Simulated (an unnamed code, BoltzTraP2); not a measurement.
## Carriers in KAgH2 (invented, alpha-NaFeO2 type)

How do electrons and holes move in KAgH2 (invented, alpha-NaFeO2 type)? Find the band edges, their curvature and the transport coefficients against doping.

Main program and level: unnamed code; DFT LDA, scalar-relativistic, plane waves, PAW.

## (1) Set-up

Symmetry: R-3m, No. 166, trigonal system. Conventional cell: a = 3.769 Å, b = 3.769 Å, c = 18.464 Å, α = 90.00°, β = 90.00°, γ = 120.00°. K has 6 H at 2.66 to 2.67 Å nearest. Nearest to Ag lie 6 H at 2.66 to 2.67 Å. Nearest to H lie 3 K at 2.66 to 2.67 Å and 3 Ag at 2.66 to 2.67 Å. Farther neighbours are not listed.

## (2) A first look on a coarse mesh

A cheap first run: it tells metal from semiconductor and sets the mesh and the occupations of what follows.

input.yaml

```yaml
crystal:
  lattice:
    - [1.88444, 1.087982, 6.154554]
    - [-1.88444, 1.087982, 6.154554]
    - [0.0, -2.175963, 6.154554]
  atoms:
    - { symbol: K, position: [1.0, 0.0, 0.0] }
    - { symbol: Ag, position: [0.5, 0.5, 0.5] }
    - { symbol: H, position: [0.25, 0.25, 0.25] }
    - { symbol: H, position: [0.75, 0.75, 0.75] }
kpoints:
  mp_grid: { grid: [6, 6, 6] }
hamiltonian:
  xc: lda
scf:
  occupations: { method: gaussian, width: 0.1 }
output:
  forces: true
  stress: true
  eigenvalues: true
```

Run with:

```sh
$ dft run input.yaml --threads 2 --pin off --max-ram 5120MiB --backend cpu --events-out ev --progress --plain --runs-dir out
```

Numbers of over 12 decimals in the logs are rounded to 6 here.

The program printed:

```text
basis.fft_grid_basis auto: the FFT boxes are laid along the combinations [[1, 0, -1], [0, 1, -1], [0, 0, 1]] of the cell's own vectors, 3.769, 3.769 and 6.528 Å long. The dense box has 27×27×45 points. Along the cell's own vectors, as sized, it would have 45×45×45, 2.78 times as many. Of the 12 symmetry operations that the crystal satisfies within crystal.symmetry.tolerance (time reversal apart; of a slab, those that [...]
Engine: dft, aarch64-unknown-linux-gnu
Pseudopotentials: kind: paw
Pseudopotential: K, paw, valence charge 9, recommended cutoff 420 eV (normal), K.paw
Pseudopotential: Ag, paw, valence charge 19, recommended cutoff 420 eV (normal), Ag.paw
Pseudopotential: H, paw, valence charge 1, recommended cutoff 420 eV (normal), H.paw
Functional definition: SPW92
  exchange = slater_x
  correlation = pw_c
Crystal: 4 atoms, lattice volume = 75.710 Å³
Basis set: ecut = 420 eV, 1479 PW (Γ), FFT grids on a1−a3, a2−a3, a3
Bands: 19, of which v1, the nominal top of the filled ones, is band 15 counted from 1 (14 counted from 0)
Symmetry: 12 space group operations
Space group: R-3m (ITA 166), of the structure as read, at distance tolerance 4.2e-5 Å
k-points: 32 of 216
Non-local potential: K, projectors of the file, l = 0: 3, l = 1: 2, l = 2: 2
Non-local potential: Ag, projectors of the file, l = 0: 3, l = 1: 2, l = 2: 2, l = 3: 1
Non-local potential: H, projectors of the file, l = 0: 2, l = 1: 1
PAW form: soft (Blöchl's): semilocal exchange-correlation on the pseudo side does not see the compensation charge
PAW frozen core: K, regenerated for the run's functional, and the local potential with it (the file was generated under x = pbe(κ = 0.804, μ = 0.219515), c = pbe(β = 0.066725))
PAW frozen core: Ag, regenerated for the run's functional, and the local potential with it (the file was generated under x = pbe(κ = 0.804, μ = 0.219515), c = pbe(β = 0.066725))
PAW one-centre angular grid: K, 110 points (default); XC on 64 Gauss nodes
PAW one-centre angular grid: Ag, 590 points (default); XC on 64 Gauss nodes
PAW one-centre angular grid: H, 110 points (default); XC on 64 Gauss nodes
Initial density: superposition of atomic densities (neutral atoms: chi_scale 0, normalization atom), corrected by the library's trained network
Initial wavefunctions: pseudopotential atomic-orbital guess
Functional: x = slater, c = lda
SCF iter   1: F=—  HF=-8983.865153 eV  |F-HF|=—  |Δ(HF+E_count)|=         —  Δρ=1.27e-2  dr2=1.16e-1  ethr=1.77e-3  ⟨swp⟩=5.6  Hψ=2843  notcnv=0
preconditioner: auto → none  [insulator: Δε(μ)=1.458 eV  Ē_g=9.994 eV  σ=0.100 eV  W_gap=1.00  n_scr=16 (ndim 8)  ℏωp=19.1 eV  f_vac=0.022  D(μ)=0.00/eV (n_scr^D=0)  ε∞_Penn≈4.6]
SCF iter   2: F=—  HF=-8983.829296 eV  |F-HF|=—  |Δ(HF+E_count)|=   3.59e-2  Δρ=3.11e-3  dr2=3.94e-3  ethr=3.87e-4  ⟨swp⟩=2.1  Hψ=1149  notcnv=0
SCF iter   3: F=—  HF=-8983.827981 eV  |F-HF|=—  |Δ(HF+E_count)|=   1.32e-3  Δρ=1.13e-3  dr2=5.52e-4  ethr=1.31e-5  ⟨swp⟩=2.0  Hψ=832  notcnv=0
SCF iter   4: F=—  HF=-8983.827859 eV  |F-HF|=—  |Δ(HF+E_count)|=   1.22e-4  Δρ=5.32e-4  dr2=1.64e-4  ethr=1.84e-6  ⟨swp⟩=2.0  Hψ=827  notcnv=0
SCF iter   5: F=—  HF=-8983.827814 eV  |F-HF|=—  |Δ(HF+E_count)|=   4.47e-5  Δρ=1.64e-4  dr2=9.00e-6  ethr=5.45e-7  ⟨swp⟩=2.0  Hψ=821  notcnv=0
SCF iter   6: F=—  HF=-8983.827822 eV  |F-HF|=—  |Δ(HF+E_count)|=   7.81e-6  Δρ=2.60e-5  dr2=2.08e-7  ethr=3.00e-8  ⟨swp⟩=2.5  Hψ=995  notcnv=0
SCF iter   7: F=-8983.827822 eV  HF=-8983.827822 eV  |F-HF|=4.04e-9  |Δ(HF+E_count)|=   3.32e-8  Δρ=4.48e-6  dr2=7.34e-9  ethr=3.33e-10  ⟨swp⟩=5.1  Hψ=2575  notcnv=0
SCF 1 converged in 7 iterations: F = -8983.827822 eV  dr2 = 7.34e-9
  greatest PAW one-centre occupation: 1.002 electrons in one spin orbital (limit 2), on the Ag atom at site 1 (counted from 0), in its partial waves of l = 0
SCF converged after 7 iterations
Free energy (F): -8983.827822 eV
Harris-Foulkes:  -8983.827822 eV  (|F-HF|=4.04e-9)
Internal energy: -8983.827822 eV  (E = F + TS)
E sigma→0 (E₀):  -8983.827822 eV
Fermi energy:    4.541441 eV
--- Per-component energies (eV) ---
  E_band       = -552.814717
  E_kinetic    = 802.124434
  E_local      = -4217.504431  (includes V_loc(G=0)·N_el)
  E_nonlocal   = 107.573443
  E_hartree    = 1809.034061
  E_xc         = -328.901759
  E_vxc        = -414.097943  (∫ρ·V_xc dr)
  E_paw        = -4516.516499  (= ΣΔE_a)
  E_vpaw       = -448.977387  (= ΣTr[D̂ρ^β])
  E_aug_tail   = -0.001588  (compensation charges beyond the density's cutoff)
  E_ewald      = -2640.617790
  E_core_change = 0.982307  (= ΣΔE_core)
  E_smearing   = -0.000000  (= −TS)
  E_closure    = 0.000000  (closes the sum)
  Σ components = -8983.827822   (vs F -8983.827822, Δ=0.00e0)
--- Forces (eV/Å), atoms counted from 1 ---
  atom   1  K      0.00000000    -0.00000000    -0.00000000
  atom   2  Ag    -0.00000000     0.00000000     0.00000000
  atom   3  H     -0.00000000    -0.00000002    -0.78543510
  atom   4  H      0.00000000     0.00000002     0.78543510
  max |Σ_I F_I| component: 3.16e-30 eV/Å
--- Stress (GPa, compression-positive) ---
       -6.812423      -0.000000      -0.000000
       -0.000000      -6.812423       0.000000
       -0.000000       0.000000      -6.439035
  P = ⅓ Tr σ = -6.6880 GPa (-66.880 kbar)
--- Band table (eV; the first three rows and the last of 32) ---
  k-point 0: bands = [... 11 lower, 1.1950, 1.3536, 1.3536, 2.6522, 5.8039, 10.7860, 11.1005, 11.1005]
  k-point 1: bands = [... 11 lower, 1.2086, 1.2888, 1.3377, 2.9834, 6.1584, 9.3559, 10.0045, 11.5166]
  k-point 2: bands = [... 11 lower, 1.3056, 1.4356, 1.4880, 3.5207, 6.4273, 7.7799, 8.6079, 11.0225]
  k-point 31: bands = [... 11 lower, 1.1975, 1.3146, 1.3584, 1.3584, 7.8701, 8.5511, 10.9533, 10.9533]
```

It took 2.1 s on 2 threads of Arm Neoverse N1, shared host; peak memory 0.33 GiB.

This step gave:

```yaml
free_energy: -8983.8278 eV
pressure: -6.688 GPa
energy_per_atom: -2245.9570 eV
volume_per_atom: 18.93 Å³
vbm_k: 0, 0.1667, -0.5
cbm_k: 0, -0.5, -0.5
gap_on_the_ground_state_mesh: 1.589 eV
direct_gap_on_the_ground_state_mesh: 1.787 eV
```

Force by atom:

```
atom  x (eV/Å)  y (eV/Å)  z (eV/Å)   size
  K1     0.000     0.000     0.000  0.000
 Ag2     0.000     0.000     0.000  0.000
  H3     0.000     0.000    -0.785  0.785
  H4     0.000     0.000     0.785  0.785
```

The cell starts stretched (-6.7 GPa), and the mesh shows a gap of 1.59 eV.

## (3) Rough relaxation

The start is far from rest, so a rough relaxation on the coarse mesh comes first.

Edit input.yaml of step 2 so:

```diff
@@ -20 +20,6 @@
   eigenvalues: true
+relax:
+  adjacent_minimum: "off"
+  f_tol: 0.05
+  max_steps: 80
+  cell: { stress_tol: 0.5 }
```

The program printed:

```text
[...]
Crystal: 4 atoms, lattice volume = 75.710 Å³
Basis set: ecut = 420 eV, 1479 PW (Γ), FFT grids on a1−a3, a2−a3, a3
Bands: 19, of which v1, the nominal top of the filled ones, is band 15 counted from 1 (14 counted from 0)
Symmetry: 12 space group operations
[...]
k-points: 32 of 216
[...]
SCF iter   1: F=—  HF=-8983.865153 eV  |F-HF|=—  |Δ(HF+E_count)|=         —  Δρ=1.27e-2  dr2=1.16e-1  ethr=1.77e-3  ⟨swp⟩=5.6  Hψ=2843  notcnv=0
[...]
SCF iter   7: F=-8983.827822 eV  HF=-8983.827822 eV  |F-HF|=4.04e-9  |Δ(HF+E_count)|=   3.32e-8  Δρ=4.48e-6  dr2=7.33e-9  ethr=3.33e-10  ⟨swp⟩=5.1  Hψ=2575  notcnv=0
SCF 1 converged in 7 iterations: F = -8983.827822 eV  dr2 = 7.33e-9
[...]
relax step   1: F+E_penalty+E_count = -8983.82782206 eV  Δ(F+E_penalty+E_count) = +0.000e0 eV  max|allowed force component| = 7.854e-1 eV/Å  Δτ_max = 0.0000 Å  P = -6.688 GPa  Ω = 75.710 Å³  (7 SCF iters, dr2 threshold 1.00e-7 eV, accepted)
Crystal: 4 atoms, lattice volume = 67.305 Å³
Basis set: ecut = 420 eV, 1297 PW (Γ), FFT grids on a1−a3, a2−a3, a3
[...]
iter 1 solved again at ethr=3.57e-4 eV; its pass at ethr=3.10e-3 eV (dr2=1.07e-1 eV) is discarded
[...]
SCF iter   6: F=-8984.450234 eV  HF=-8984.450234 eV  |F-HF|=1.24e-9  |Δ(HF+E_count)|=   2.75e-7  Δρ=1.47e-5  dr2=8.93e-8  ethr=1.33e-9  ⟨swp⟩=5.4  Hψ=2667  notcnv=0
SCF 2 converged in 6 iterations: F = -8984.450234 eV  dr2 = 8.93e-8
relax step   2: F+E_penalty+E_count = -8984.45023439 eV  Δ(F+E_penalty+E_count) = -6.224e-1 eV  max|allowed force component| = 6.066e-1 eV/Å  Δτ_max = 0.1950 Å  P = -6.403 GPa  Ω = 67.305 Å³  energy of the carried Pulay correction = +2.388e-3 eV  (6 SCF iters, dr2 threshold 4.00e-7 eV, accepted)
Crystal: 4 atoms, lattice volume = 58.597 Å³
Basis set: ecut = 420 eV, 1123 PW (Γ), FFT grids on a1−a3, a2−a3, a3
[...]
SCF iter   6: F=-8984.902775 eV  HF=-8984.902776 eV  |F-HF|=2.28e-7  |Δ(HF+E_count)|=   1.09e-7  Δρ=2.40e-5  dr2=3.62e-7  ethr=1.33e-9  ⟨swp⟩=5.2  Hψ=2695  notcnv=0
SCF 3 converged in 6 iterations: F = -8984.902775 eV  dr2 = 3.62e-7
relax step   3: F+E_penalty+E_count = -8984.90277542 eV  Δ(F+E_penalty+E_count) = -4.525e-1 eV  max|allowed force component| = 3.629e-1 eV/Å  Δτ_max = 0.1534 Å  P = -3.976 GPa  Ω = 58.597 Å³  energy of the carried Pulay correction = +5.179e-3 eV  (6 SCF iters, dr2 threshold 4.00e-7 eV, accepted)
[...]
relax step   4: F+E_penalty+E_count = -8985.04053683 eV  Δ(F+E_penalty+E_count) = -1.378e-1 eV  max|allowed force component| = 7.351e-2 eV/Å  Δτ_max = 0.1369 Å  P = +0.908 GPa  Ω = 51.855 Å³  energy of the carried Pulay correction = +7.603e-3 eV  (7 SCF iters, dr2 threshold 4.00e-7 eV, accepted)
[...]
relax step   5: F+E_penalty+E_count = -8985.04397701 eV  Δ(F+E_penalty+E_count) = -3.440e-3 eV  max|allowed force component| = 2.293e-2 eV/Å  Δτ_max = 0.0165 Å  P = -0.138 GPa  Ω = 52.789 Å³  energy of the carried Pulay correction = +7.252e-3 eV  (5 SCF iters, dr2 threshold 4.00e-7 eV, accepted)
[...]
SCF iter   5: F=-8985.040485 eV  HF=-8985.040485 eV  |F-HF|=2.47e-10  |Δ(HF+E_count)|=  8.26e-10  Δρ=2.96e-6  dr2=1.09e-9  ethr=1.33e-11  ⟨swp⟩=3.0  Hψ=2355  notcnv=0
SCF 6 converged in 5 iterations: F = -8985.040485 eV  dr2 = 1.09e-9
relax step   6: F+E_penalty+E_count = -8985.04048479 eV  Δ(F+E_penalty+E_count) = +3.492e-3 eV  max|allowed force component| = 2.362e-2 eV/Å  Δτ_max = 0.0000 Å  P = -0.184 GPa  Ω = 52.789 Å³  stress off target by 2.94e-1 GPa  SCF on the basis re-selected at this cell (its energy is not comparable with the rows above)  (5 SCF iters)
basis re-selected at this cell: Δ(F+E_penalty+E_count) = +3.492e-3 eV, ΔP = -0.046 GPa vs the last step (what re-selecting the basis moved, of the pressure what is left beyond the Pulay correction that the steps carried, after the strain that the cell walked since its last selection, with what the two solves' SCF thresholds leave and, on support functions, any second-order correction that the steps lacked; it is no measure of the basis error at this ecutwfc). The dense FFT grid was sized anew with the basis: this SCF ran on 24×24×45 points, the steps before it on 27×27×45, so part of this shift can come from that change (see relax.cell in the input reference). [rest of the remark cut]
SCF converged after 5 iterations
Free energy (F): -8985.040485 eV
[...]
Internal energy: -8985.040485 eV  (E = F + TS)
E sigma→0 (E₀):  -8985.040485 eV
Fermi energy:    9.667419 eV
[...]
--- Forces (eV/Å), atoms counted from 1 ---
  atom   1  K      0.00000000    -0.00000000    -0.00000000
  atom   2  Ag     0.00000000     0.00000000    -0.00000000
  atom   3  H     -0.00000000     0.00000000     0.02362387
  atom   4  H      0.00000000    -0.00000000    -0.02362387
  max |Σ_I F_I| component: 3.47e-18 eV/Å
--- Stress (GPa, compression-positive) ---
       -0.129195      -0.000000      -0.000000
       -0.000000      -0.129195      -0.000000
       -0.000000      -0.000000      -0.294475
  P = ⅓ Tr σ = -0.1843 GPa (-1.843 kbar)
--- Band table (eV; the first three rows and the last of 32) ---
  k-point 0: bands = [... 11 lower, 4.9327, 5.4246, 5.4246, 6.1286, 10.3509, 15.1036, 15.1036, 16.8922]
  k-point 1: bands = [... 11 lower, 5.0556, 5.1487, 5.3875, 7.1478, 11.0794, 13.8294, 15.7969, 15.8034]
  k-point 2: bands = [... 11 lower, 5.1149, 5.2879, 5.6523, 8.2810, 11.3919, 12.8009, 13.3694, 15.5689]
  k-point 31: bands = [... 11 lower, 4.9370, 4.9370, 5.4350, 5.4350, 11.3280, 14.9924, 14.9924, 16.0841]
--- Relaxed structure (5 steps of the walk, 5 accepted, 1 SCFs on fresh bases) ---
  F+E_penalty+E_count = -8985.04048479 eV   max|allowed force component| = 2.362e-2 eV/Å   (the final SCF, on the basis selected at the relaxed cell)
  cell:  # Å, volume = 52.7889 Å³
    - [1.631687, 0.942055, 5.723727]
    - [-1.631687, 0.942055, 5.723727]
    - [0, -1.884109, 5.723727]
  atoms:
    - { symbol: K, position: [1.000000, 0.0, 0.0] }
    - { symbol: Ag, position: [0.500000, 0.500000, 0.500000] }
    - { symbol: H, position: [0.224606, 0.224606, 0.224606] }
    - { symbol: H, position: [0.775394, 0.775394, 0.775394] }
```

The job ended after 13 s (2 threads; peak memory 0.35 GiB).

The steps of the relaxation:

```
step  energy less that of the first step (eV)  largest force component (eV/Å)  pressure (GPa)  volume (Å³)
   1                                   0.0000                          0.7854           -6.69        75.71
   2                                  -0.6224                          0.6066           -6.40        67.30
   3                                  -1.0750                          0.3629           -3.98        58.60
   4                                  -1.2127                          0.0735            0.91        51.86
   5                                  -1.2162                          0.0229           -0.14        52.79
  6*                                  -1.2127                          0.0236           -0.18        52.79
```

Relaxation steps marked * repeat the geometry before them on a plane-wave basis chosen anew for their cell, so energy and pressure can jump there.

The run keeps the 12 symmetry operations that it works with, so distortions that break them were not tested.

```
     cell as run  before  after   change
           a (Å)   6.528  6.026   -7.7 %
           b (Å)   6.528  6.026   -7.7 %
           c (Å)   6.528  6.026   -7.7 %
           α (°)   33.56  31.42   -6.4 %
           β (°)   33.56  31.42   -6.4 %
           γ (°)   33.56  31.42   -6.4 %
volume (Å³/atom)   18.93  13.20  -30.3 %
```

The atoms that moved most (Å, as changes of fractional coordinates times the final cell):

```
atom     dx     dy      dz  length
  H3  0.000  0.000  -0.436   0.436
  H4  0.000  0.000   0.436   0.436
```

Final coordinates:

```xyz
4
Lattice="1.6317 0.9421 5.7237 -1.6317 0.9421 5.7237 0.0000 -1.8841 5.7237" Properties=species:S:1:pos:R:3 pbc="T T T"
K     1.6317    0.9421    5.7237
Ag    0.0000    0.0000    8.5856
H     0.0000    0.0000    3.8568
H     0.0000    0.0000   13.3144
```

Numbers from this step:

```
free energy                         : -8985.0405 eV
pressure                            : -0.1843 GPa
energy per atom                     : -2246.2601 eV
volume per atom                     : 13.20 Å³
VBM k                               : 0.1667, 0.3333, -0.3333
CBM k                               : 0, 0.3333, -0.3333
gap on the ground-state mesh        : 1.243 eV
direct gap on the ground-state mesh : 1.380 eV
```

The relaxation ends with a largest force component of 0.024 eV/Å and a pressure of -0.18 GPa.

## (4) Relaxation

Gaps and masses hang on the geometry, which is therefore relaxed at this level first.

input.yaml

```yaml
crystal:
  lattice:
    - [1.6316866049, 0.9420548555, 5.7237267024]
    - [-1.6316866049, 0.9420548555, 5.7237267024]
    - [0.0, -1.8841092461, 5.7237267789]
  atoms:
    - { symbol: K, position: [1.0, 0.0, 0.0] }
    - { symbol: Ag, position: [0.5, 0.5, 0.5] }
    - { symbol: H, position: [0.2246061994, 0.2246061994, 0.2246061994] }
    - { symbol: H, position: [0.7753938006, 0.7753938006, 0.7753938006] }
kpoints:
  mp_grid: { grid: [12, 12, 12] }
hamiltonian:
  xc: lda
scf:
  occupations: { method: gaussian, width: 0.02 }
output:
  forces: true
  stress: true
  eigenvalues: true
relax:
  adjacent_minimum: "off"
  f_tol: 0.005
  max_steps: 80
  cell: { stress_tol: 0.05 }
```

The program printed:

```text
[...]
Crystal: 4 atoms, lattice volume = 52.789 Å³
Basis set: ecut = 420 eV, 1057 PW (Γ), FFT grids on a1−a3, a2−a3, a3
Bands: 19, of which v1, the nominal top of the filled ones, is band 15 counted from 1 (14 counted from 0)
Symmetry: 12 space group operations
[...]
k-points: 189 of 1728
[...]
cell:  # Å, volume = 52.5401 Å³
    - [1.629292, 0.940672, 5.713498]
    - [-1.629292, 0.940672, 5.713498]
    - [0, -1.881344, 5.713498]
  atoms:
    - { symbol: K, position: [1.0, -5.551115123125783e-17, -5.551115123125783e-17] }
    - { symbol: Ag, position: [0.5, 0.5, 0.500000] }
    - { symbol: H, position: [0.224980, 0.224980, 0.224980] }
    - { symbol: H, position: [0.775020, 0.775020, 0.775020] }
[key lines of the parts left out:]
SCF converged after 4 iterations
Free energy (F): -8985.044951 eV
Fermi energy:    9.712812 eV
P = ⅓ Tr σ = 0.0047 GPa (0.047 kbar)
```

Run time: 29 s. Hardware: 2 threads; peak memory 0.45 GiB.

Relaxation path:

```
step  energy less that of the first step (eV)  largest force component (eV/Å)  pressure (GPa)  volume (Å³)
   1                                   0.0000                          0.0169           -0.20        52.79
   2                                  -0.0002                          0.0183            0.12        52.40
   3                                  -0.0004                          0.0011            0.01        52.54
  4*                                  -0.0003                          0.0011            0.00        52.54
```

Relaxation steps marked * repeat the geometry before them on a plane-wave basis chosen anew for their cell, so energy and pressure can jump there.

The run keeps the 12 symmetry operations that it works with, so distortions that break them were not tested.

```
conventional cell, symmetrised  before   after  change
                         a (Å)   3.263   3.259  -0.1 %
                         b (Å)   3.263   3.259  -0.1 %
                         c (Å)  17.171  17.140  -0.2 %
              volume (Å³/atom)   13.20   13.14  -0.5 %
```

The relaxed structure:

```xyz
4
Lattice="1.6293 0.9407 5.7135 -1.6293 0.9407 5.7135 0.0000 -1.8813 5.7135" Properties=species:S:1:pos:R:3 pbc="T T T"
K     1.6293    0.9407    5.7135
Ag    0.0000    0.0000    8.5702
H     0.0000    0.0000    3.8563
H     0.0000    0.0000   13.2842
```

Numbers from this step:

* free energy: -8985.0450 eV
* pressure: 0.004697 GPa
* energy per atom: -2246.2612 eV
* volume per atom: 13.14 Å³
* CBM k: 0.25, -0.3333, -0.3333
* gap on the ground-state mesh: 1.223 eV
* direct gap on the ground-state mesh: 1.358 eV

The cell shrank by 0.5 % in volume. From the first step to the last the energy fell by 0.000 eV, across changes of basis, and the largest move was 0.006 Å (H3 and 1 other atom alike).

(Continued in part 2 of 4.)

[Launcher and loader lines and one remark on files are left out of these logs.]

[Logs are printed without paths, hosts, clocks, repeated set-up lines and the standing remarks that a program may print on its own settings, such as how far it seeks lower states.]

[Hosts, paths, dates, database ids (printed as entryN), source tags and the programs' standing remarks are cut or masked in the printed files.]
